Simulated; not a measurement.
# Spin valve Cu(100) / 2 Ni(100) / 1 Cu(100) / 2 Ni(100) / Cu(100) and its spacer series

Aim: conductance with parallel and antiparallel films against the spacer's thickness, first Cu(100) / 2 Ni(100) / 1 Cu(100) / 2 Ni(100) / Cu(100).

Method: plane-wave DFT, PBE, PAW files, collinear spin; ballistic transport by layer matching (Landauer), zero bias; PAW set soft_1.

### 1. Starting point

The cell holds 16 atoms: 12 Cu and 4 Ni. Its edges and angles: a = 2.556 Å, b = 2.556 Å, c = 28.388 Å, α = 90.0°, β = 90.0°, γ = 90.0°. It derives from Cu and Ni. Regions: lead, 11 atoms (11 Cu); films, 5 atoms (4 Ni and 1 Cu). The structure is stacked along c, and the current runs across the ab planes.

Structure file:

```cif
data_structure
_symmetry_space_group_name_H-M 'P 1'
_symmetry_Int_Tables_number 1
_cell_length_a 2.5562
_cell_length_b 2.5562
_cell_length_c 28.3875
_cell_angle_alpha 90.000
_cell_angle_beta 90.000
_cell_angle_gamma 90.000
_cell_volume 185.48
loop_
_atom_site_label
_atom_site_type_symbol
_atom_site_fract_x
_atom_site_fract_y
_atom_site_fract_z
_atom_site_occupancy
Cu1 Cu 0.00000 0.00000 0.03184 1
Cu2 Cu 0.50000 0.50000 0.09551 1
Cu3 Cu 0.00000 0.00000 0.15918 1
Cu4 Cu 0.50000 0.50000 0.22285 1
Cu5 Cu 0.00000 0.00000 0.28652 1
Ni6 Ni 0.50000 0.50000 0.34785 1
Ni7 Ni 0.00000 0.00000 0.40684 1
Cu8 Cu 0.50000 0.50000 0.46816 1
Ni9 Ni 0.00000 0.00000 0.52949 1
Ni10 Ni 0.50000 0.50000 0.58848 1
Cu11 Cu 0.00000 0.00000 0.64981 1
Cu12 Cu 0.50000 0.50000 0.71348 1
Cu13 Cu 0.00000 0.00000 0.77715 1
Cu14 Cu 0.50000 0.50000 0.84082 1
Cu15 Cu 0.00000 0.00000 0.90449 1
Cu16 Cu 0.50000 0.50000 0.96816 1
```

### 2. Parallel, 1-layer spacer

Two magnetic films with parallel starting moments sit in the lead. A narrow smearing and a dense mesh are used since the coupling energy is a small difference of large numbers. Energies from -0.27 to 0.27 eV in steps of 0.036 eV cover the slope of the Fermi function at 300 K, so the program can form a conductance.

The input, input.yaml:

```yaml
crystal:
  lattice:
    - [2.5561627297, 0.0, 0.0]
    - [0.0, 2.5561627297, 0.0]
    - [0.0, 0.0, 28.3875372907]
  atoms:
    - { symbol: Cu, position: [0.0, 0.0, 0.0318358014] }
    - { symbol: Cu, position: [0.5, 0.5, 0.0955074043] }
    - { symbol: Cu, position: [0.0, 0.0, 0.1591790071] }
    - { symbol: Cu, position: [0.5, 0.5, 0.2228506099] }
    - { symbol: Cu, position: [0.0, 0.0, 0.2865222128] }
    - { symbol: Ni, position: [0.5, 0.5, 0.3478506099], spin: 1.0 }
    - { symbol: Ni, position: [0.0, 0.0, 0.4068358014], spin: 1.0 }
    - { symbol: Cu, position: [0.5, 0.5, 0.4681641986] }
    - { symbol: Ni, position: [0.0, 0.0, 0.5294925957], spin: 1.0 }
    - { symbol: Ni, position: [0.5, 0.5, 0.5884777872], spin: 1.0 }
    - { symbol: Cu, position: [0.0, 0.0, 0.6498061844] }
    - { symbol: Cu, position: [0.5, 0.5, 0.7134777872] }
    - { symbol: Cu, position: [0.0, 0.0, 0.7771493901] }
    - { symbol: Cu, position: [0.5, 0.5, 0.8408209929] }
    - { symbol: Cu, position: [0.0, 0.0, 0.9044925957] }
    - { symbol: Cu, position: [0.5, 0.5, 0.9681641986] }
magnetization:
  spin_polarized: true
kpoints:
  mp_grid: { grid: [16, 16, 1] }
hamiltonian:
  xc: pbe
  pseudopotentials: { kind: paw, paw: { folder: soft_1 } }
scf:
  occupations: { method: fermi_dirac, width: 0.05 }
output:
  transmission:
    leads: [[0, 1]]
    kmesh: [24, 24]
    e_range: [-0.27, 0.27]
    de: 0.036
  write_potential: true
  write_density: true
  volumetric_format: npy
```

Launch:

```sh
$ dft run input.yaml --threads 8 --pin off --max-ram 15360MiB --backend cpu --events-out ev --progress --plain --runs-dir out
```

Numbers of over 12 decimals in the logs are rounded to 6 here.

Output:

```text
Engine: dft, x86_64-unknown-linux-gnu
Pseudopotentials: kind: paw
Pseudopotential: Cu, paw, valence charge 19, recommended cutoff 420 eV (normal), soft_1/Cu.paw
Pseudopotential: Ni, paw, valence charge 18, recommended cutoff 420 eV (normal), soft_1/Ni.paw
Functional definition: PBE
  parameter kappa = 0.804
  parameter beta = 0.066725
  exchange = pbe_x(kappa = kappa, mu = beta*pi^2/3)
  correlation = pbe_c(beta = beta)
Crystal: 16 atoms, lattice volume = 185.483 Å³
Basis set: ecut = 420 eV, 3643 PW (Γ)
Bands: 183, of which v1, the nominal top of the filled ones, is band 150 counted from 1 (149 counted from 0)
Symmetry: 16 space group operations
Space group: P4/mmm (ITA 123), of the structure as read, at distance tolerance 5.7e-5 Å
Magnetic group: BNS 123.339 (UNI 999), of the structure as read, at distance tolerance 5.7e-5 Å
k-points: 45 of 256
Non-local potential: Cu, projectors of the file, l = 0: 3, l = 1: 2, l = 2: 3, l = 3: 1
Non-local potential: Ni, projectors of the file, l = 0: 3, l = 1: 2, l = 2: 3, l = 3: 1
PAW form: soft (Blöchl's): semilocal exchange-correlation on the pseudo side does not see the compensation charge
PAW one-centre angular grid: Cu, 590 points (default); XC on 64 Gauss nodes
PAW one-centre angular grid: Ni, 590 points (default); XC on 64 Gauss nodes
Initial density: superposition of atomic densities (chi_scale 0.1, normalization cell)
Starting moments: Σ|m| = 4 μB on 4 of 16 sites
Initial wavefunctions: pseudopotential atomic-orbital guess
Functional: x = pbe(κ = 0.804, μ = 0.219515), c = pbe(β = 0.066725)
SCF iter   1: F=—  HF=-102868.640410 eV  |F-HF|=—  |Δ(HF+E_count)|=         —  Δρ=1.83e-1 (↑1.60e-1 ↓1.83e-1)  dr2=5.16e2  dr2_m=6.65e0  M=0.292 μB ∫|m|=0.500 μB  β_m=0.30  ethr=3.10e-3  ⟨swp⟩=4.6  Hψ=50098  notcnv=0  defer=335
Mixer restart at iter 1: flushing history
preconditioner: auto → Kerker (q_TF=auto, 2.956 Å⁻¹)  [metal: Δε(μ)=0.004 eV  Ē_g=9.125 eV  σ=0.050 eV  W_gap=0.02  n_scr=86 (ndim 8)  ℏωp=35.8 eV  f_vac=0.000  D(μ)=11.24/eV (n_scr^D=112)]
spin=Collinear: Kerker preconditioning applied to the charge; magnetization (m = ρ↑ − ρ↓) channel mixes plain (no charge-response kernel on spin).
SCF iter   2: F=—  HF=-102864.005180 eV  |F-HF|=—  |Δ(HF+E_count)|=    4.64e0  Δρ=3.99e-2 (↑3.99e-2 ↓3.12e-2)  dr2=8.45e1  dr2_m=1.35e0  M=1.111 μB ∫|m|=1.275 μB  β_m=0.32  ethr=3.10e-3  ⟨swp⟩=2.9  Hψ=34004  notcnv=0  defer=1900
SCF iter   3: F=—  HF=-102861.959293 eV  |F-HF|=—  |Δ(HF+E_count)|=    2.05e0  Δρ=6.56e-2 (↑3.91e-2 ↓6.56e-2)  dr2=1.63e2  dr2_m=1.76e0  M=0.381 μB ∫|m|=0.502 μB  β_m=0.33  ethr=3.10e-3  ⟨swp⟩=2.0  Hψ=25581  notcnv=0  defer=2032
SCF iter   4: F=—  HF=-102861.328108 eV  |F-HF|=—  |Δ(HF+E_count)|=   6.31e-1  Δρ=2.72e-2 (↑1.42e-2 ↓2.72e-2)  dr2=8.57e1  dr2_m=2.93e-1  M=0.172 μB ∫|m|=0.290 μB  β_m=0.32  ethr=3.10e-3  ⟨swp⟩=2.0  Hψ=19553  notcnv=0  defer=2064
SCF iter   5: F=—  HF=-102861.072932 eV  |F-HF|=—  |Δ(HF+E_count)|=   2.55e-1  Δρ=1.36e-2 (↑8.58e-3 ↓1.36e-2)  dr2=3.05e1  dr2_m=5.23e-2  M=0.345 μB ∫|m|=0.455 μB  β_m=0.31  ethr=3.10e-3  ⟨swp⟩=2.0  Hψ=19554  notcnv=0  defer=2066
SCF iter   6: F=—  HF=-102860.994800 eV  |F-HF|=—  |Δ(HF+E_count)|=   7.81e-2  Δρ=1.92e-2 (↑8.48e-3 ↓1.92e-2)  dr2=2.29e0  dr2_m=2.81e-1  M=1.275 μB ∫|m|=1.432 μB  β_m=0.34  ethr=3.10e-3  ⟨swp⟩=2.0  Hψ=17425  notcnv=0  defer=2068
SCF iter   7: F=—  HF=-102861.008203 eV  |F-HF|=—  |Δ(HF+E_count)|=   1.34e-2  Δρ=1.35e-2 (↑7.12e-3 ↓1.35e-2)  dr2=1.45e0  dr2_m=1.55e-1  M=1.396 μB ∫|m|=1.586 μB  β_m=0.41  ethr=7.65e-4  ⟨swp⟩=2.0  Hψ=19527  notcnv=0  defer=2031
SCF iter   8: F=—  HF=-102860.993943 eV  |F-HF|=—  |Δ(HF+E_count)|=   1.43e-2  Δρ=1.13e-2 (↑5.10e-3 ↓1.13e-2)  dr2=3.44e0  dr2_m=2.44e-2  M=1.445 μB ∫|m|=1.741 μB  β_m=0.51  ethr=4.83e-4  ⟨swp⟩=2.0  Hψ=19849  notcnv=0  defer=2031
SCF iter   9: F=—  HF=-102860.959764 eV  |F-HF|=—  |Δ(HF+E_count)|=   3.42e-2  Δρ=3.54e-3 (↑3.54e-3 ↓2.97e-3)  dr2=3.27e-2  dr2_m=9.51e-3  M=1.747 μB ∫|m|=2.071 μB  β_m=0.41  ethr=4.83e-4  ⟨swp⟩=2.0  Hψ=18872  notcnv=0  defer=2020
[...]
SCF iter  15: F=—  HF=-102860.956935 eV  |F-HF|=—  |Δ(HF+E_count)|=   1.12e-5  Δρ=9.15e-5 (↑3.21e-5 ↓9.15e-5)  dr2=4.36e-5  dr2_m=4.81e-6  M=1.779 μB ∫|m|=2.131 μB  β_m=0.45  ethr=1.08e-7  ⟨swp⟩=1.0  Hψ=16470  notcnv=0  defer=2020
SCF iter  16: F=—  HF=-102860.956937 eV  |F-HF|=—  |Δ(HF+E_count)|=   2.09e-6  Δρ=5.28e-5 (↑3.87e-5 ↓5.28e-5)  dr2=4.84e-5  dr2_m=9.98e-7  M=1.780 μB ∫|m|=2.133 μB  β_m=0.43  ethr=1.45e-8  ⟨swp⟩=1.4  Hψ=16854  notcnv=0  defer=2020
SCF iter  17: F=—  HF=-102860.956938 eV  |F-HF|=—  |Δ(HF+E_count)|=   5.78e-7  Δρ=2.73e-5 (↑1.74e-5 ↓2.73e-5)  dr2=9.04e-6  dr2_m=1.69e-7  M=1.779 μB ∫|m|=2.132 μB  β_m=0.49  ethr=1.45e-8  ⟨swp⟩=1.0  Hψ=16470  notcnv=0  defer=2020
SCF iter  18: F=—  HF=-102860.956938 eV  |F-HF|=—  |Δ(HF+E_count)|=   8.07e-8  Δρ=1.53e-5 (↑1.00e-5 ↓1.53e-5)  dr2=1.17e-6  dr2_m=5.75e-8  M=1.779 μB ∫|m|=2.132 μB  β_m=0.51  ethr=3.01e-9  ⟨swp⟩=1.5  Hψ=19366  notcnv=0  defer=2020
SCF iter  19: F=—  HF=-102860.956938 eV  |F-HF|=—  |Δ(HF+E_count)|=   2.49e-7  Δρ=1.58e-5 (↑1.01e-5 ↓1.58e-5)  dr2=2.26e-6  dr2_m=5.68e-8  M=1.779 μB ∫|m|=2.132 μB  β_m=0.41  ethr=3.88e-10  ⟨swp⟩=2.0  Hψ=24154  notcnv=0  defer=2020
SCF iter  20: F=—  HF=-102860.956938 eV  |F-HF|=—  |Δ(HF+E_count)|=   2.73e-8  Δρ=5.19e-6 (↑3.33e-6 ↓5.19e-6)  dr2=6.40e-7  dr2_m=6.56e-9  M=1.779 μB ∫|m|=2.132 μB  β_m=0.70  ethr=3.88e-10  ⟨swp⟩=1.9  Hψ=17408  notcnv=0  defer=2020
SCF iter  21: F=—  HF=-102860.956938 eV  |F-HF|=—  |Δ(HF+E_count)|=   5.58e-8  Δρ=6.75e-6 (↑3.93e-6 ↓6.75e-6)  dr2=9.38e-7  dr2_m=1.13e-8  M=1.779 μB ∫|m|=2.132 μB  β_m=0.64  ethr=2.13e-10  ⟨swp⟩=1.0  Hψ=16470  notcnv=0  defer=2020
SCF iter  22: F=—  HF=-102860.956938 eV  |F-HF|=—  |Δ(HF+E_count)|=   1.98e-9  Δρ=4.38e-6 (↑3.28e-6 ↓4.38e-6)  dr2=2.01e-7  dr2_m=1.35e-9  M=1.779 μB ∫|m|=2.132 μB  β_m=0.53  ethr=2.13e-10  ⟨swp⟩=1.0  Hψ=16474  notcnv=0  defer=2020
SCF iter  23: F=—  HF=-102860.956938 eV  |F-HF|=—  |Δ(HF+E_count)|=   2.36e-9  Δρ=7.06e-6 (↑3.54e-6 ↓7.06e-6)  dr2=4.20e-7  dr2_m=8.98e-9  M=1.779 μB ∫|m|=2.132 μB  β_m=0.43  ethr=6.69e-11  ⟨swp⟩=2.0  Hψ=22352  notcnv=0  defer=2020
SCF iter  24: F=-102860.956938 eV  HF=-102860.956938 eV  |F-HF|=3.32e-8  |Δ(HF+E_count)|=   7.10e-9  Δρ=2.91e-6 (↑1.52e-6 ↓2.91e-6)  dr2=3.27e-8  dr2_m=1.54e-9  M=1.779 μB ∫|m|=2.132 μB  ethr=3.33e-11  ⟨swp⟩=7.6  Hψ=64257  notcnv=0
SCF 1 converged in 24 iterations: F = -102860.956938 eV  dr2 = 3.27e-8
  greatest PAW one-centre occupation: 1.001 electrons in one spin orbital (limit 2), on the Ni atom at site 8 (counted from 0), in its partial waves of l = 1
transmission: 811 of 8008 steps passed
transmission: 1603 of 8008 steps passed
[...]
transmission: 8008 of 8008 steps passed
SCF converged after 24 iterations
Magnetization: 1.7789 μB (150.8894 up, 149.1106 down)
Absolute magnetization: 2.1393 μB (∫|ρ↑−ρ↓|, with the PAW one-centre terms)
Spin contamination: 0.0987 ħ² per cell (⟨S²⟩ above its minimum at these occupations)
Per-site moments (μB) at R_I (Å): [(0.0013679, 1.054417), (0.00104792, 1.054417), (0.00117272, 1.054417), (-0.00264553, 1.054417), (0.000919568, 1.035197), (0.456023, 1.016354), (0.484666, 1.016354), (0.019508, 1.035197), (0.484666, 1.016354), (0.456023, 1.016354), (0.000919568, 1.035197), (-0.00264553, 1.054417), (0.00117272, 1.054417), (0.00104792, 1.054417), (0.0013679, 1.054417), (0.00129827, 1.054417)]
Free energy (F): -102860.956938 eV
Harris-Foulkes:  -102860.956938 eV  (|F-HF|=3.32e-8)
Internal energy: -102860.855005 eV  (E = F + TS)
E sigma→0 (E₀):  -102860.905971 eV
Entropy (-TS):   -0.101933 eV (-6.371 meV/atom)
Fermi energy:    16.633537 eV
--- Per-component energies (eV) ---
  E_band       = -5566.213766
  E_kinetic    = 4499.388995
  E_local      = -65103.909783  (includes V_loc(G=0)·N_el)
  E_nonlocal   = 10205.247088
  E_hartree    = 28886.145793
  E_xc         = -1279.433343
  E_vxc        = -1651.611876  (∫ρ·V_xc dr)
  E_paw        = -28404.108377  (= ΣΔE_a)
  E_vpaw       = -11287.637698  (= ΣTr[D̂ρ^β])
  E_aug_tail   = 0.015517  (compensation charges beyond the density's cutoff)
  E_ewald      = -51664.200895
  E_smearing   = -0.101933  (= −TS)
  E_closure    = 0.000000  (closes the sum)
  Σ components = -102860.956938   (vs F -102860.956938, Δ=0.00e0)
--- Band table (eV; the first three rows and the last of 90) ---
  k-point 0 ↑: bands = [... 146 lower, 15.5511, 15.6922, 15.7314, 15.9212, 15.9909, 15.9909, 16.0054, 16.1678, ... 29 higher]
  k-point 1 ↑: bands = [... 146 lower, 15.5789, 15.6732, 15.6753, 15.7398, 15.9999, 16.0267, 16.1345, 16.1739, ... 29 higher]
  k-point 2 ↑: bands = [... 146 lower, 15.5540, 15.5866, 15.6262, 15.7770, 15.7911, 16.0576, 16.1077, 16.1480, ... 29 higher]
  k-point 44 ↓: bands = [... 146 lower, 18.7547, 18.7547, 18.7961, 18.7961, 19.9948, 19.9948, 20.0111, 20.0111, ... 29 higher]
--- Transmission ---
  basis      : 61 plane waves across, 44 finite elements along
  points     : 91, standing for a mesh of 24 x 24
  filling    : by the input's occupations and mesh, since the crystals that have channels conduct as metals do. If one of these is a semiconductor, that mesh has misplaced its level
  energies   : 16 from -0.270000 to 0.270000 eV about the Fermi level, 0.036000 eV apart; the leads are filled to 0.000000 eV, and channels, transmission and decay are at 0.018000 eV
  crystal 0  : Cu1, at the sites [0, 1], period 1.8075 Å, over 19.88 Å; its Hamiltonian steps by up to 1.8 meV
    offset         : up to 0.0000 Å between an atom of the period and one for which it stands
    filled         : 9.2 meV under the level at which it is neutral
    channels       : 9.114583e-1 up, 9.114583e-1 down
    conductance    : 1.0823e15 S/m² at 300 K; may be off by some 0.0 % by where its bands' edges are placed, 4.5 % from the k-mesh, 0.1 % from the distance to neutral
    slowest decay  : 0.0825 /Å at (0.4583, 0.3750)
  junction   : crystal 0 to crystal 0, -0.70 to 25.88 Å
    transmission   : 7.689009e-1 up, 5.032078e-1 down
    conductance    : 7.7368e14 S/m² at 300 K (7.7656e14 on every other point, 7.7267e14 on every other energy)
    error estimate : 0.1 % from the energy spacing and 0.0 % from band edges of the leads and from resonances (wavevectors taken as independent; lower de), 3.8 % from the k-mesh, 1.3 % from the steps of its leads' Hamiltonians or their offsets (lay more layers), 0.6 % from the distance to neutral
    resistance     : 2.8043e-4 Ω µm² beyond half of each lead's own
```

It took 3.5 min on 8 threads of Intel Xeon at 2.70GHz, shared host; peak memory 3.1 GiB; 22 min of CPU time.

This step gave:

```
free energy                                                                : -102860.9569 eV
energy at zero smearing                                                    : -102860.9060 eV
Fermi energy                                                               : 16.63 eV
magnetization                                                              : 1.779 μB
absolute magnetization                                                     : 2.139 μB
cell area                                                                  : 6.534 Å²
step of the lead's potential                                               : 1.8 meV
ballistic conductance of the lead                                          : 1.08e15 S/m²
estimated errors of the lead's conductance                                 : 0, 4.5, 0.1 % (band edges, k-mesh, distance from neutral)
lead conductance per cell                                                  : 0.9127 G₀
conductance of the junction                                                : 7.74e14 S/m²
junction conductance per cell                                              : 0.6524 G₀
estimated errors of the junction's conductance                             : 0.1, 0, 3.8, 1.3, 0.6 % (energy step, band edges, k-mesh, leads' steps, distance from neutral)
area resistance that the stack adds (contact term taken off, spin by spin) : 0.2804 fΩ m²
```

Per spin. The transmission, zone mean by energy, zero at the Fermi level:

```
energy (eV)   T up  T down
     -0.270  0.675   0.514
     -0.234  0.682   0.480
     -0.198  0.681   0.485
     -0.162  0.689   0.511
     -0.126  0.708   0.576
     -0.090  0.727   0.634
     -0.054  0.753   0.624
     -0.018  0.764   0.561
      0.018  0.769   0.503
      0.054  0.775   0.436
      0.090  0.779   0.585
      0.126  0.783   0.621
      0.162  0.787   0.652
      0.198  0.776   0.660
      0.234  0.780   0.667
      0.270  0.794   0.665
```

Per spin. Table of open channels, zone mean, lead up = lead down by energy, zero at the Fermi level:

```
energy (eV)  open channels, zone mean, lead up = lead down
     -0.270                                          0.877
     -0.234                                          0.863
     -0.198                                          0.863
     -0.162                                          0.891
     -0.126                                          0.898
     -0.090                                          0.898
     -0.054                                          0.911
     -0.018                                          0.911
      0.018                                          0.911
      0.054                                          0.925
      0.090                                          0.925
      0.126                                          0.939
      0.162                                          0.939
      0.198                                          0.939
      0.234                                          0.939
      0.270                                          0.939
```

Transmission over k1 and k2. At -0.0180 eV from the Fermi level (the log's summary may quote the solved energy on the other side of it), spin up.

Values, 12 rows by 16 columns, each cell a mean:
```
0.00 0.06 0.38 0.39 0.41 0.46 0.54 0.92 0.97 0.85 0.44 0.45 0.39 0.40 0.27 0.03
0.00 0.51 1.00 0.99 0.99 1.00 1.00 1.00 1.00 1.00 1.00 0.99 0.99 1.00 0.92 0.26
0.00 0.51 0.99 0.98 0.99 1.00 1.00 1.00 1.00 1.00 1.00 1.00 0.98 0.98 0.92 0.26
0.00 0.61 1.00 1.00 1.00 1.00 1.00 0.99 0.98 0.99 1.00 1.00 1.00 0.99 0.97 0.30
0.09 0.70 1.00 1.00 1.00 1.00 0.98 0.95 0.94 0.95 0.99 1.00 1.00 1.00 0.97 0.49
0.32 0.98 1.00 1.00 0.99 0.98 0.94 0.94 0.95 0.93 0.96 0.99 1.00 1.00 1.00 0.97
0.26 0.92 1.00 1.00 1.00 0.99 0.96 0.93 0.94 0.94 0.97 0.99 1.00 1.00 1.00 0.85
0.00 0.59 1.00 1.00 1.00 1.00 0.99 0.97 0.96 0.98 1.00 1.00 1.00 1.00 0.96 0.30
0.00 0.55 0.99 0.99 1.00 1.00 1.00 1.00 0.99 1.00 1.00 1.00 0.99 0.99 0.94 0.28
0.00 0.53 1.00 0.98 0.98 1.00 1.00 1.00 1.00 1.00 1.00 0.99 0.98 0.99 0.93 0.27
0.00 0.30 0.88 0.89 0.90 0.96 0.95 1.00 1.00 1.00 0.93 0.95 0.88 0.89 0.73 0.15
0.00 0.00 0.00 0.00 0.00 0.00 0.09 0.42 0.47 0.35 0.00 0.00 0.00 0.00 0.00 0.00
```
Columns: k1 (b1) from -0.5 to 0.458; rows upwards: k2 (b2) from -0.5 to 0.458.

Open channels over k1 and k2. At -0.0180 eV from the Fermi level (the log's summary may quote the solved energy on the other side of it), spin up.

Ten even steps from '0' (0.00) to '9' (2.00):
```
000055555555555555555000
005555555555555555555550
005555555555555555555550
055555555555555555555555
055555555555555555555555
055555555555555555555555
055555555555555555555555
955555555555555555555555
955555555555555555555555
055555555555555555555555
055555555555555555555555
055555555555555555555555
055555555555555555555555
055555555555555555555555
955555555555555555555555
955555555555555555555555
055555555555555555555555
055555555555555555555555
055555555555555555555555
055555555555555555555555
005555555555555555555550
005555555555555555555550
000055555555555555555000
000000009900000990000000
```
Columns: k1 (b1) from -0.5 to 0.458; rows upwards: k2 (b2) from -0.5 to 0.458.

The lead's potential steps by 1.8 meV from period to period, small in itself. The program estimates the junction's conductance to 3.8 % from the k-mesh, 0.6 % from the leads' distance from neutral and 1.3 % from their steps.

By hand: 1/G − 1/G_lead = 1/0.7737 − 1/1.082 = 0.369 fΩ m² with G in 10¹⁵ S/m²; the program, which takes the two spins apart, gives 0.280.

[end of part 1 of 3]

[Logs are printed without paths, hosts, clocks, repeated set-up lines and the standing remarks that a program may print on its own settings, such as how far it seeks lower states.]

[Hosts, paths, dates, database ids (printed as entryN), source tags and the programs' standing remarks are cut or masked in the printed files.]
